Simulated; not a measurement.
# Calculated records

**Simulated STM of Ni monolayer on Cu(100), started antiferromagnetic**

The cell holds 10 atoms: 8 Cu and 2 Ni. Its edges and angles: a = 3.610 Å, b = 3.610 Å, c = 24.154 Å, α = 90.0°, β = 90.0°, γ = 90.0°. Vacuum lies along c.

```
Cu Ni
1.0
     3.61000    0.00000    0.00000
     0.00000    3.61000    0.00000
     0.00000    0.00000   24.15436
Cu Ni
8 2
Direct
  0.00000 0.00000 0.35190
  0.50000 0.50000 0.35190
  0.00000 0.50000 0.42663
  0.50000 0.00000 0.42663
  0.00000 0.00000 0.50241
  0.50000 0.50000 0.50241
  0.00000 0.50000 0.57851
  0.50000 0.00000 0.57851
  0.00000 0.00000 0.65001
  0.50000 0.50000 0.65001
```

```
method                                                              : plane-wave DFT, PBE, built-in PAW; Tersoff-Hamann images (and 1 further level or step)
program                                                             : unnamed code
settings of one run                                                 : cutoff 420 eV, 16×16×1 k-mesh, Fermi-Dirac occupations, smearing width 0.05 eV, collinear spin, surface Ni monolayer on Cu(100), started antiferromagnetic, biases (-0.2, -0.7, -1.5, 0.2, 0.7, 1.5) V, heights (3, 5) Å, starting moments 0 0 0 0 0 0 0 0 3 -3 μB
cost                                                                : 4 runs, 7.8 min in all on 4 threads of Arm Neoverse V2, shared host (the runs of this entry)
notes                                                               : The run is spin-polarised, with a total moment of 1.09 μB a cell (absolute 1.26). The program’s warnings: given moment on shells, published levels not confirmed and seeded moment not kept. The in-plane cell was held at the value typed in, not relaxed.
work function                                                       : 4.90 eV
filled states, sample bias -0.2 V, setpoint the mean density at 3 Å : corrugation 0.12 Å, highest over Ni
filled states, sample bias -0.2 V, setpoint the mean density at 5 Å : corrugation 0.013 Å, highest over Ni
filled states, sample bias -0.7 V, setpoint the mean density at 3 Å : corrugation 0.13 Å, highest over Ni
filled states, sample bias -0.7 V, setpoint the mean density at 5 Å : corrugation 0.014 Å, highest over Ni
filled states, sample bias -1.5 V, setpoint the mean density at 3 Å : corrugation 0.060 Å, highest over Ni
filled states, sample bias -1.5 V, setpoint the mean density at 5 Å : corrugation 0.0055 Å, too flat to name a site
empty states, sample bias +0.2 V, setpoint the mean density at 3 Å  : corrugation 0.066 Å, highest over Ni
empty states, sample bias +0.2 V, setpoint the mean density at 5 Å  : corrugation 0.0044 Å, too flat to name a site
empty states, sample bias +0.7 V, setpoint the mean density at 3 Å  : corrugation 0.045 Å, highest over Ni
empty states, sample bias +0.7 V, setpoint the mean density at 5 Å  : corrugation 0.0025 Å, too flat to name a site
empty states, sample bias +1.5 V, setpoint the mean density at 3 Å  : corrugation 0.052 Å, highest over Ni
empty states, sample bias +1.5 V, setpoint the mean density at 5 Å  : corrugation 0.0035 Å, too flat to name a site
```

The bright spots lie over Ni in the filled states and over Ni in the empty states, with corrugations from 0.0025 to 0.13 Å. Between 3 and 5 Å the density falls as exp(−2κz) with κ from 1.07 to 1.27 Å⁻¹, so the current drops by a factor of 8.5 to 13 per ångström.

[Logs are printed without paths, hosts, clocks, repeated set-up lines and the standing remarks that a program may print on its own settings, such as how far it seeks lower states.]

[Hosts, paths, dates, database ids (printed as entryN), source tags and the programs' standing remarks are cut or masked in the printed files.]
